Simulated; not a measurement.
# Stack of 1T-SiS2 under 2H-MoSe2, shifted by two thirds of the diagonal in a perpendicular field, part 3 of 3

What dipole does a perpendicular field induce in the stack of 1T-SiS2 under 2H-MoSe2, shifted by two thirds of the diagonal, and does the gap follow? A positive field points along +c.

Plane-wave DFT, PBE-D3(BJ), built-in PAW (the session's first sound run).

So far, gap along the path (eV): step 3 (atoms held, field 0) 0.129; step 4 (field 0.03 V/Å) 0.109; step 5 (field -0.03 V/Å) 0.150; step 6 (field 0.15 V/Å) 0.0491; step 8 (field -0.25 V/Å) 0.357.

**9. Response, atoms held**

This step: plane-wave DFT, PBE-D3(BJ), built-in PAW; response to a field along the normal, atoms held.

The dipoles give the slope, and the difference of two potentials shows where the field is screened.

This step gave:

| Quantity | Value |
| --- | --- |
| equivalent conductor thickness p/(ε₀AE) | 10.56 Å |
| distance between the outer atoms | 9.144 Å |

The dipole of the cell by applied field:

```csv
applied field (V/Å),dipole of the cell (e·Å)
-0.250,-0.138
-0.030,-0.0216
0.000,-0.00542
0.030,0.0109
0.150,0.0773
0.250,0.133
```

Local field over the applied field, running mean. From the potentials at -0.03 and 0.03 V/Å; running mean over 2.5 Å. Local field over applied field against z:

```csv
z (Å),local field over applied field
4.5,0.999
5.0,0.997
5.5,0.991
6.0,0.972
6.5,0.925
7.0,0.824
7.5,0.671
8.0,0.493
8.5,0.315
9.0,0.181
9.5,0.105
10.0,0.0651
10.5,0.0541
11.0,0.0693
11.5,0.0924
12.0,0.132
12.5,0.185
13.0,0.214
13.5,0.210
14.0,0.175
14.5,0.113
15.0,0.0571
15.5,0.0335
16.0,0.0288
16.5,0.0256
17.0,0.0357
17.5,0.0616
18.0,0.118
18.5,0.232
19.0,0.396
19.5,0.573
20.0,0.740
20.5,0.873
21.0,0.947
21.5,0.980
22.0,0.993
22.5,0.998
23.0,0.999
```

Electrons, planar mean, per unit field. Table of induced electron density by z:

z (Å), induced electron density (e/Å³ per V/Å) and a bar from the least value:
```
      4.5    0.00000 ##############
      5.0    0.00001 ##############
      5.5    0.00004 ##############
      6.0    0.00012 ###############
      6.5    0.00036 ################
      7.0    0.00099 ###################
      7.5    0.00231 ########################
      8.0    0.00356 ##############################
      8.5    0.00214 ########################
      9.0    0.00124 ####################
      9.5   -0.00002 ##############
     10.0   -0.00137 ########
     10.5    0.00091 ##################
     11.0    0.00079 ##################
     11.5   -0.00072 ###########
     12.0   -0.00080 ###########
     12.5   -0.00162 #######
     13.0   -0.00062 ###########
     13.5    0.00103 ###################
     14.0    0.00153 #####################
     14.5    0.00063 #################
     15.0    0.00040 ################
     15.5    0.00010 ###############
     16.0   -0.00018 #############
     16.5   -0.00066 ###########
     17.0    0.00063 #################
     17.5    0.00001 ##############
     18.0   -0.00076 ###########
     18.5   -0.00115 #########
     19.0   -0.00316 
     19.5   -0.00309 
     20.0   -0.00161 #######
     20.5   -0.00066 ###########
     21.0   -0.00026 #############
     21.5   -0.00009 ##############
     22.0   -0.00003 ##############
     22.5   -0.00001 ##############
     23.0    0.00000 ##############
```

The smaller of the gaps on the path and on the k-mesh, counted as 0 under 0.03 eV. The gap by applied field:

```csv
applied field (V/Å),gap (eV)
-0.250,0.357
-0.030,0.150
0.000,0.129
0.030,0.109
0.150,0.0491
0.250,0
```

By hand: between -0.03 and 0.03 V/Å the dipole changes by 0.03257 e·Å, a slope of 0.5429 e·Å²/V. A perfect conductor of thickness t has p = ε₀AEt, so t = 180.95 × 0.5429 / 9.299 = 10.56 Å (e/ε₀ = 180.95 V·Å, A in Å²).

The induced dipole is that of a conductor 10.56 Å thick.

**10. With spin-orbit coupling, k-mesh 12×12×1**

This step: plane-wave DFT, PBE, fully relativistic PAW with spin-orbit coupling.

Heavy atoms split their bands by spin-orbit coupling, so this run uses fully relativistic files and two-component states.

input.yaml

```yaml
crystal:
  lattice:
    - [3.2769012178, 0.0, 0.0]
    - [-1.6384506089, 2.8378797003, 0.0]
    - [0.0, 0.0, 27.1436075069]
  atoms:
    - { symbol: S, position: [0.6666666667, 0.3333333333, 0.3315697811] }
    - { symbol: Si, position: [0.0, 0.0, 0.380266092] }
    - { symbol: S, position: [0.3333333333, 0.6666666667, 0.4289479461] }
    - { symbol: Se, position: [0.0, 0.0, 0.5449620068] }
    - { symbol: Mo, position: [0.6666666667, 0.3333333333, 0.6066393046] }
    - { symbol: Se, position: [0.0, 0.0, 0.6684302189] }
kpoints:
  mp_grid: { grid: [12, 12, 1] }
  band_path: { path: [[0, 0, 0], [0.12, 0, 0]], npoints: 24 }
hamiltonian:
  xc: pbe
  pseudopotentials: { kind: paw_fr }
magnetization:
  noncollinear: true
  spin_orbit: true
scf:
  occupations: { method: fermi_dirac, width: 0.02585 }
  convergence: { dr2_threshold: 1.0e-09 }
efield:
  axis: 3
  dipole_correction: true
  ramp_position: 0.97
  ramp_width: 0.06
  amplitude: 0
output:
  write_potential: true
  write_density: true
  volumetric_format: npy
```

The run is started by

```bash
> dft run input.yaml --threads 4 --pin off --max-ram 6144MiB --backend cpu --events-out ev --progress --plain --runs-dir out
```

Numbers of over 12 decimals in the logs are rounded to 6 here.

The program printed:

```text
[...]
non-collinear run that drives no moment, with spin-orbit: no starting moment large enough to seed its density (crystal.atoms[].spin), no starting occupations that ask for one, no magnetisation constraint and no magnetic field, so the semilocal B_xc is pinned to zero
Crystal: 6 atoms, lattice volume = 252.421 Å³
Basis set: ecut = 420 eV, 5023 PW (Γ)
Bands: 76, of which v1, the nominal top of the filled ones, is band 62 counted from 1 (61 counted from 0)
Symmetry: 6 space group operations + 6 with time reversal
[...]
k-points: 19 of 144 (time reversal used)
Projection manifold: j_resolved (fully-relativistic pseudo-atomic orbitals)
[...]
SCF iter   1: F=—  HF=-18340.491424 eV  |F-HF|=—  |Δ(HF+E_count)|=         —  Δρ=3.97e-2  dr2=5.30e0  dr2_m=0.00e0 (ungated)  ethr=3.10e-3  |M|=0.00e0 ∫|m|=0.00e0 μB  |m|>n=0.0e0 m-floor=0.0e0 τ_xc=0.0e0  β_m=1.00  p=-0.000 e·Å  D=-5.96e-6 V/Å  ΔV_dip=0.00 eV  dr2_dipole=1.15e-3  V_vac-E_F(+/−)=5.81/5.81 eV  ⟨swp⟩=10.0  Hψ=8019  notcnv=0  defer=10
[...]
spin=Noncollinear: LDOS preconditioning applied to the charge; magnetization (m_x, m_y, m_z) channels mix plain (no charge-response kernel on spin).
SCF iter   2: F=—  HF=-18345.690757 eV  |F-HF|=—  |Δ(HF+E_count)|=    5.20e0  Δρ=9.72e-2  dr2=5.57e1  dr2_m=0.00e0 (ungated)  ethr=3.10e-3  |M|=0.00e0 ∫|m|=0.00e0 μB  |m|>n=0.0e0 m-floor=0.0e0 τ_xc=0.0e0  β_m=0.41  p=-0.138 e·Å  D=-9.88e-2 V/Å  ΔV_dip=2.68 eV  dr2_dipole=1.28e0  V_vac-E_F(+/−)=6.63/3.95 eV  ⟨swp⟩=3.9  Hψ=3679  notcnv=0  defer=132  recentre
[...]
SCF iter  13: F=-18339.254969 eV  HF=-18339.254969 eV  |F-HF|=2.07e-10  |Δ(HF+E_count)|=  4.84e-10  Δρ=2.48e-7  dr2=1.01e-10  dr2_m=0.00e0 (ungated)  ethr=1.61e-12  |M|=0.00e0 ∫|m|=0.00e0 μB  |m|>n=0.0e0 m-floor=0.0e0 τ_xc=0.0e0  p=-0.003 e·Å  D=-1.89e-3 V/Å  ΔV_dip=0.05 eV  dr2_dipole=1.39e-12  V_vac-E_F(+/−)=5.15/5.10 eV  ⟨swp⟩=13.6  Hψ=5322  notcnv=0
SCF 1 converged in 13 iterations: F = -18339.254969 eV  dr2 = 1.01e-10
[...]
SCF converged after 13 iterations
Magnetization: |M| = 0.0000 μB,  M = (+0.0000, +0.0000, +0.0000) μB
Absolute magnetization: 0.0000 μB (∫|m|)
  site 0: m = (+0.0000, +0.0000, +0.0000) μB, |m| = 0.0000 μB  (R = 0.95 Å)
  site 1: m = (+0.0000, +0.0000, +0.0000) μB, |m| = 0.0000 μB  (R = 0.95 Å)
  site 2: m = (+0.0000, +0.0000, +0.0000) μB, |m| = 0.0000 μB  (R = 0.95 Å)
  site 3: m = (+0.0000, +0.0000, +0.0000) μB, |m| = 0.0000 μB  (R = 1.04 Å)
  site 4: m = (+0.0000, +0.0000, +0.0000) μB, |m| = 0.0000 μB  (R = 1.04 Å)
  site 5: m = (+0.0000, +0.0000, +0.0000) μB, |m| = 0.0000 μB  (R = 1.04 Å)
Free energy (F): -18339.254969 eV
[...]
Internal energy: -18339.254396 eV  (E = F + TS)
E sigma→0 (E₀):  -18339.254683 eV
Entropy (-TS):   -0.000573 eV (-0.096 meV/atom)
Fermi energy:    1.744116 eV
Dipole field:    D = -0.001893 V/Å  (p = -0.002641 e·Å, saw-weighted, corrected)
Work function:   Φ+ = 5.1482 eV   Φ− = 5.0969 eV
[...]
--- Band table (eV; the first three rows and the last of 19) ---
  k-point 0: bands = [... 58 lower, 0.6109, 0.6109, 1.3860, 1.3860, 4.4072, 4.4072, 4.5070, 4.5070, ... 10 higher]
  k-point 1: bands = [... 58 lower, 0.6904, 0.7217, 1.3409, 1.3721, 4.2345, 4.2348, 4.3158, 4.3255, ... 10 higher]
  k-point 2: bands = [... 58 lower, 0.6516, 0.6839, 1.1511, 1.1831, 3.7113, 3.7241, 4.0040, 4.0056, ... 10 higher]
  k-point 18: bands = [... 58 lower, -0.6331, -0.6064, 1.5363, 1.7206, 3.1739, 3.1963, 3.5326, 3.5384, ... 10 higher]
```

Wall time 2 min (4 threads of Arm Neoverse N1, shared host); peak memory 2.1 GiB; 8 min of CPU time.

Numbers from this step:

```
energy at zero smearing            : -18339.2547 eV
dipole along the normal            : -0.002641 e·Å
gap along the path                 : 2.638 eV
smallest direct gap along the path : 2.708 eV
step between the vacuum levels     : 0.05137 eV
gap, the smaller of path and mesh  : 0.08113 eV
```

The electronic bands at the labelled points (eV, zero at the Fermi level of the run, which the smearing sets inside the gap):

```csv
point,band 59,band 60,band 61,band 62,band 63,band 64,band 65,band 66
Γ,-1.13,-1.13,-0.36,-0.36,2.66,2.66,2.76,2.76
halfway,-1.09,-1.07,-0.38,-0.36,2.58,2.58,2.73,2.73
end,-1.03,-0.99,-0.46,-0.42,2.28,2.29,2.35,2.36
```

The gap is 0.08 eV. The band edges sampled here don't span that gap, so no ionisation energy or affinity is read off.

**11. Spin splitting near the zone centre, field 0**

This step: plane-wave DFT, PBE, fully relativistic PAW with spin-orbit coupling; spin splitting near the zone centre.

Levels that meet at the zone centre are followed outwards; a split that grows in proportion to k gives the Rashba parameter as ΔE/2k.

This step gave:

| Item | Value |
| --- | --- |
| largest split over 2k that stays linear in k | 0.09184 eV Å |

Groups of levels that meet at the zone centre and whose split, tested at two k, grows in proportion to k or stays under 1 meV; groups that fail this test are left out. Spin splitting, by row:

```csv
level at the first point (eV from the Fermi level),states,split at k = 0.033 1/A (eV),split over 2k (eV Å)
-2.233,2,0,0
-0.3581,2,0.0061,0.09184
```

**12. With spin-orbit coupling, k-mesh 12×12×1, field -0.2 V/Å**

This step: plane-wave DFT, PBE, fully relativistic PAW with spin-orbit coupling.

The same in a field along the normal.

input.yaml: that of step 10 with these lines changed.

```diff
@@ -29,3 +29,3 @@
   ramp_width: 0.06
-  amplitude: 0
+  amplitude: -0.2
 output:
```

The program printed:

```text
[...]
Crystal: 6 atoms, lattice volume = 252.421 Å³
Basis set: ecut = 420 eV, 5023 PW (Γ)
Bands: 76, of which v1, the nominal top of the filled ones, is band 62 counted from 1 (61 counted from 0)
Symmetry: 6 space group operations + 6 with time reversal
[...]
k-points: 19 of 144 (time reversal used)
[...]
k-point 0: bands = [... 58 lower, 0.5354, 0.5354, 1.3172, 1.3172, 4.3309, 4.3309, 4.5638, 4.5638, ... 10 higher]
  k-point 1: bands = [... 58 lower, 0.6091, 0.6458, 1.2704, 1.3073, 4.1548, 4.1555, 4.2381, 4.2556, ... 10 higher]
  k-point 2: bands = [... 58 lower, 0.5695, 0.6086, 1.0790, 1.1183, 3.6248, 3.6415, 3.9325, 3.9353, ... 10 higher]
  k-point 18: bands = [... 58 lower, -0.6035, -0.5919, 1.4623, 1.6464, 3.0992, 3.1214, 3.5878, 3.5949, ... 10 higher]
[key lines of the parts left out:]
SCF converged after 14 iterations
Magnetization: |M| = 0.0000 μB,  M = (+0.0000, +0.0000, +0.0000) μB
Free energy (F): -18339.266461 eV
Fermi energy:    1.740000 eV
Dipole field:    D = -0.079904 V/Å  (p = -0.111463 e·Å, saw-weighted, corrected)
```

The job ended after 2.1 min (4 threads; peak memory 2.1 GiB; 8.3 min of CPU time).

This step gave:

- dipole along the normal: -0.1115 e·Å
- gap along the path: 2.615 eV
- smallest direct gap along the path: 2.682 eV
- gap, the smaller of path and mesh: 0.2157 eV

The dipole is -0.111 e·Å, and the gap 0.216 eV.

**13. Spin splitting near the zone centre, field -0.2 V/Å**

This step: plane-wave DFT, PBE, fully relativistic PAW with spin-orbit coupling; spin splitting near the zone centre.

This step gave:

| Property | Result |
| --- | --- |
| largest split over 2k that stays linear in k | 0.1099 eV Å |

**14. The same run with other settings**

This step: plane-wave DFT, PBE-D3(BJ), built-in PAW.

A run with a changed input: it repeats the earlier run at 0.03 V/Å with efield.dipole_correction from true to false.

input.yaml, the sections that differ from step 12:

```yaml
kpoints:
  mp_grid: { grid: [18, 18, 1] }
  band_path:
    path: [[0, 0, 0], [0.5, 0, 0], [0.33333333, 0.33333333, 0], [0, 0, 0]]
    npoints: 16
hamiltonian:
  xc: pbe
  dispersion: d3bj
scf:
  occupations: { method: fermi_dirac, width: 0.02585 }
  convergence: { dr2_threshold: 1.0e-10 }
efield:
  axis: 3
  dipole_correction: false
  ramp_position: 0.97
  ramp_width: 0.06
  amplitude: 0.03
# crystal, output: as in step 12
# magnetization: removed
```

The program printed:

```text
[...]
Crystal: 6 atoms, lattice volume = 252.421 Å³
Basis set: ecut = 420 eV, 5023 PW (Γ)
Bands: 38, of which v1, the nominal top of the filled ones, is band 31 counted from 1 (30 counted from 0)
Symmetry: 6 space group operations
[...]
k-points: 37 of 324 (time reversal used)
[...]
SCF iter   1: F=—  HF=-18339.853344 eV  |F-HF|=—  |Δ(HF+E_count)|=         —  Δρ=3.03e-3  dr2=6.88e-2  ethr=1.77e-3  p=0.026 e·Å  V_vac-E_F(+/−)=5.33/4.63 eV  ⟨swp⟩=10.9  Hψ=7581  notcnv=0
[...]
SCF iter  12: F=-18339.849442 eV  HF=-18339.849442 eV  |F-HF|=2.55e-11  |Δ(HF+E_count)|=  5.82e-11  Δρ=1.32e-7  dr2=9.86e-11  ethr=1.00e-12  p=0.018 e·Å  V_vac-E_F(+/−)=5.50/4.78 eV  ⟨swp⟩=11.3  Hψ=4983  notcnv=0
SCF 1 converged in 12 iterations: F = -18339.849442 eV  dr2 = 9.86e-11
[...]
SCF converged after 12 iterations
Free energy (F): -18339.849442 eV
[...]
Internal energy: -18339.849028 eV  (E = F + TS)
E sigma→0 (E₀):  -18339.849235 eV
Entropy (-TS):   -0.000414 eV (-0.069 meV/atom)
Fermi energy:    1.710854 eV
Dipole field:    D = 0.012905 V/Å  (p = 0.018001 e·Å, saw-weighted)
Work function:   not extracted (applied field tilts the vacuum); planar V_es + V_field profile in the machine report
[...]
--- Band table (eV; the first three rows and the last of 37) ---
  k-point 0: bands = [... 27 lower, 0.0865, 0.5574, 0.5574, 1.4005, 4.4687, 4.5833, 4.5833, 4.8094, ... 3 higher]
  k-point 1: bands = [... 27 lower, 0.2319, 0.4836, 0.6659, 1.3912, 4.4339, 4.5512, 4.6499, 4.6804, ... 3 higher]
  k-point 2: bands = [... 27 lower, 0.2820, 0.3627, 0.7673, 1.3348, 4.1511, 4.1784, 4.5558, 4.5563, ... 3 higher]
  k-point 36: bands = [... 27 lower, -0.7548, -0.7124, -0.5818, 1.6630, 3.2244, 3.5013, 4.1918, 4.8177, ... 3 higher]
```

Elapsed: 28 s, on 4 threads; peak memory 0.78 GiB; 1.8 min of CPU time.

```csv
quantity,this run,earlier run,difference
dipole along the normal (e·Å),0.01800,0.01093,0.0071
gap along the path (eV),0.1013,0.1090,-0.0077
smallest direct gap along the path (eV),0.6873,0.6952,-0.0079
```

With the dipole correction off, the periodic images add a field of their own to the typed one.

What moves beyond 0.01 in its unit (for the dipole 0.5 % and 5e-5 e·Å): dipole along the normal (+0.00707 e·Å).

These numbers are not those of the isolated slab.

**15. Varying the input: basis.ecutrho_ratio = 9 and hamiltonian.hubbard**

This step: plane-wave DFT, PBE-D3(BJ), built-in PAW, but for the change named below.

Another changed input: it repeats the earlier run at 0.03 V/Å with basis.ecutrho_ratio to 9 and hamiltonian.hubbard to sites: [species: Mo, l: d, u_eff: 8.0], double_counting: fll.

input.yaml: that of step 14 with these lines changed.

```diff
@@ -20,2 +20,3 @@
   dispersion: d3bj
+  hubbard: { sites: [{ species: Mo, l: d, u_eff: 8.0 }], double_counting: fll }
 scf:
@@ -25,3 +26,3 @@
   axis: 3
-  dipole_correction: false
+  dipole_correction: true
   ramp_position: 0.97
@@ -33 +34,3 @@
   volumetric_format: npy
+basis:
+  ecutrho_ratio: 9
```

The program printed:

```text
S: projections on atomic orbitals take those of the free atom [Ne] 3s2 3p4, of charge +0.00 (hamiltonian.pseudopotentials.projection_atoms); the dataset's partial waves leave at most 1.6e-7 of an orbital's norm unspanned inside its sphere
Si: projections on atomic orbitals take those of the free atom [Ne] 3s2 3p2, of charge +0.00 (hamiltonian.pseudopotentials.projection_atoms); the dataset's partial waves leave at most 6.1e-8 of an orbital's norm unspanned inside its sphere
Se: projections on atomic orbitals take those of the free atom [Ar] 3d10 4s2 4p4, of charge +0.00 (hamiltonian.pseudopotentials.projection_atoms); the dataset's partial waves leave at most 2.3e-6 of an orbital's norm unspanned inside its sphere
Mo: projections on atomic orbitals take those of the free atom [Ar 3d10] 4s2 4p6 4d5 5s1, of charge +0.00 (hamiltonian.pseudopotentials.projection_atoms); the dataset's partial waves leave at most 6.0e-6 of an orbital's norm unspanned inside its sphere
[...]
Crystal: 6 atoms, lattice volume = 252.421 Å³
Basis set: ecut = 420 eV, 5023 PW (Γ)
Bands: 38, of which v1, the nominal top of the filled ones, is band 31 counted from 1 (30 counted from 0)
Symmetry: 6 space group operations
[...]
k-points: 37 of 324 (time reversal used)
[...]
SCF iter   1: F=—  HF=-18331.083986 eV  |F-HF|=—  |Δ(HF+E_count)|=         —  Δρ=3.97e-2  dr2=5.26e0  ethr=3.10e-3  p=0.018 e·Å  D=1.26e-2 V/Å  ΔV_dip=-0.34 eV  dr2_dipole=1.35e-5  V_vac-E_F(+/−)=6.00/5.59 eV  ⟨swp⟩=10.7  Hψ=7510  notcnv=0
[...]
SCF iter  27: F=-18330.020353 eV  HF=-18330.020353 eV  |F-HF|=4.00e-11  |Δ(HF+E_count)|=  3.64e-12  Δρ=7.83e-8  dr2=7.23e-11  ethr=1.00e-12  p=0.008 e·Å  D=6.07e-3 V/Å  ΔV_dip=-0.16 eV  dr2_dipole=9.14e-14  V_vac-E_F(+/−)=5.55/4.97 eV  ⟨swp⟩=10.8  Hψ=5873  notcnv=0
SCF 1 converged in 27 iterations: F = -18330.020353 eV  dr2 = 7.23e-11
[...]
SCF converged after 27 iterations
Free energy (F): -18330.020353 eV
[...]
Internal energy: -18330.020333 eV  (E = F + TS)
E sigma→0 (E₀):  -18330.020343 eV
Entropy (-TS):   -0.000020 eV (-0.003 meV/atom)
Fermi energy:    1.606397 eV
Dipole field:    D = 0.006073 V/Å  (p = 0.008472 e·Å, saw-weighted, corrected)
Work function:   not extracted (applied field tilts the vacuum); planar V_es + V_field profile in the machine report
[...]
--- Band table (eV; the first three rows and the last of 37) ---
  k-point 0: bands = [... 27 lower, -0.0048, 0.4034, 0.7898, 0.7898, 4.4579, 4.7106, 4.7106, 4.9142, ... 3 higher]
  k-point 1: bands = [... 27 lower, 0.2255, 0.3434, 0.7127, 0.8554, 4.5445, 4.6169, 4.7350, 4.7806, ... 3 higher]
  k-point 2: bands = [... 27 lower, 0.2261, 0.3516, 0.5084, 0.8953, 4.2378, 4.3363, 4.5535, 4.6687, ... 3 higher]
  k-point 36: bands = [... 27 lower, -0.7553, -0.7163, -0.4763, 1.4676, 1.8932, 3.5089, 4.3728, 4.9584, ... 3 higher]
Occupation matrices written to <dir>
```

Wall time 49 s (4 threads); peak memory 1.1 GiB; 3.2 min of CPU time.

This step gave:

```
dipole along the normal            : 0.008472 e·Å
gap along the path                 : 0.2901 eV
smallest direct gap along the path : 0.4256 eV
gap, the smaller of path and mesh  : 0.2901 eV
```

Electronic bands along the path, in eV, zero at the Fermi level of the run, which the smearing sets inside the gap:

```csv
point,band 28,band 29,band 30,band 31,band 32,band 33,band 34,band 35
Γ,-1.61,-1.20,-0.82,-0.82,2.85,3.10,3.10,3.31
halfway,-1.72,-1.43,-1.19,-1.13,1.60,1.71,2.49,2.86
M,-1.87,-1.74,-1.57,-0.50,0.15,1.72,2.29,3.51
halfway,-2.49,-2.23,-1.76,-0.57,1.11,1.51,2.81,3.28
K,-2.36,-2.32,-2.08,-0.14,0.29,1.90,2.77,3.35
halfway,-2.37,-1.76,-0.95,-0.86,1.58,2.22,2.48,2.64
Γ,-1.61,-1.20,-0.82,-0.82,2.85,3.10,3.10,3.31
```

```csv
quantity,this run,earlier run,difference
dipole along the normal (e·Å),0.008472,0.01093,-0.0025
gap along the path (eV),0.2901,0.1090,0.18
smallest direct gap along the path (eV),0.4256,0.6952,-0.27
```

What moves beyond 0.01 in its unit (for the dipole 0.5 % and 5e-5 e·Å): dipole along the normal (-0.00246 e·Å), smallest direct gap along the path (-0.27 eV) and gap along the path (+0.181 eV).

**16. Summary of results**

| Item | Value |
| --- | --- |
| gap without field | 0.129 eV |
| ionisation energy, upper face | 5.27 eV |
| electron affinity, upper face | 5.14 eV |
| step between the vacuum levels | 0.105 eV |
| equivalent conductor thickness, atoms held | 10.6 Å |
| largest split over 2k that stays linear in k at 0 V/Å | 0.0918 eV Å |
| largest split over 2k that stays linear in k at -0.2 V/Å | 0.110 eV Å |

The induced dipole equals that of a perfect conductor 10.56 Å thick, while the outer atoms lie 9.14 Å apart; an out-of-plane ε follows only once a thickness t is chosen, by 1 − 1/ε = 10.56 Å / t. The two faces differ: the vacuum level above lies 0.11 eV higher than the one below. The gap goes from 0.13 eV to 0.36 eV at -0.25 V/Å. With the field reversed the gap is closed at 0.25 V/Å. Semilocal functionals give gaps that are too small, and excitons are not included. The field series itself is without spin-orbit coupling.

[Logs are printed without paths, hosts, clocks, repeated set-up lines and the standing remarks that a program may print on its own settings, such as how far it seeks lower states.]

[Hosts, paths, dates, database ids (printed as entryN), source tags and the programs' standing remarks are cut or masked in the printed files.]

[Maps of the electrostatic potential energy from the program leave out the sawtooth potential of an applied field or a dipole correction, so their vacuum need not be flat; planar profiles and work functions include it.]
